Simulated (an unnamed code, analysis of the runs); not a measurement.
## (CH2)2 chain with methyl sulfide ends, between Au electrodes: current against bias, fitted and tested on a withheld row

System: (CH2)2 chain with methyl sulfide ends, between Au electrodes, 74 Au, 2 S, 4 C and 10 H in the cell. Electrodes: Au; the apex atoms were set 8.232 Å apart; the free molecule is CSCCSC. Cell as run: a = 8.825, b = 8.825, c = 29.512 Å, angles 90.0, 90.0, 60.0°, 90 atoms.

Method: DFT PBE, plane waves, PAW; relaxation of a junction, electrodes held but for their tips; Landauer integrals over the computed T(E), interpolated linearly between its energies (unnamed code). Semilocal functionals put a molecule's frontier levels too near the Fermi level, so conductances off resonance usually come out too high. The mesh of 4 × 4 points across the current is coarse: where the lead's channel count steps, T(E) can show bumps that belong to the mesh. The free region is short: held atoms still bear up to 0.5 eV/Å after a relaxation. Spin-orbit coupling is left out, which matters for the bands of heavy atoms.

Current from the zero-bias T(E). The two levels move by half the bias each and T(E) is held rigid.

Computed values, one withheld:

```tsv
bias (V)	current (μA)
0	0.000
0.1	0.157
0.2	0.316
0.3	0.483
0.4	0.663
0.5	0.848
0.6	1.009
0.7	1.143
0.8	?
```

**Question.** Choose a law, fit it, and give the withheld current (bias = 0.8 V).

**Law.** With a transmission fixed at zero bias and a window split evenly, the current is odd in the bias: the first term is the conductance and the next ones follow the change of the transmission across the window. In symbols, I = c1 V + c3 V³ + c5 V⁵, with current in μA.

**Fit.** Least squares on 7 rows gives c1 = 1.54051, c3 = 1.01126 and c5 = -1.68312.

```tsv
bias (V)	computed	fit	computed − fit
0.1	0.157	0.1550	0.0020
0.2	0.316	0.3157	0.0003
0.3	0.483	0.4854	-0.0024
0.4	0.663	0.6637	-0.0007
0.5	0.848	0.8441	0.0039
0.6	1.009	1.0119	-0.0029
0.7	1.143	1.1423	0.0007
```

In this fit the linear term is a conductance of 0.0199 G₀ (G₀ = 77.48 μS).

**Prediction.** At bias = 0.8 V the law predicts 1.1986 μA. The computed value is 1.270 μA, 0.0714 above the prediction (6.0 % of it). The row lies beyond the fitted rows, so this is an extrapolation. The miss is 32 times the rms residual of the fit, 0.0022.

So the prediction fails: the law follows the fitted rows but not this one.

Run time: 3.6 min on 1 × NVIDIA GB200 (shared by up to 2 runs) with 16 threads of Arm Neoverse V2, shared host (unnamed code, SCF, transmission and DOS, PBE, H5Au37C2S, 90 atoms, k-mesh 4×4×1, cutoff 420 eV).

[Logs are printed without paths, hosts, clocks, repeated set-up lines and the standing remarks that a program may print on its own settings, such as how far it seeks lower states.]

[Hosts, paths, dates, database ids (printed as entryN), source tags and the programs' standing remarks are cut or masked in the printed files.]
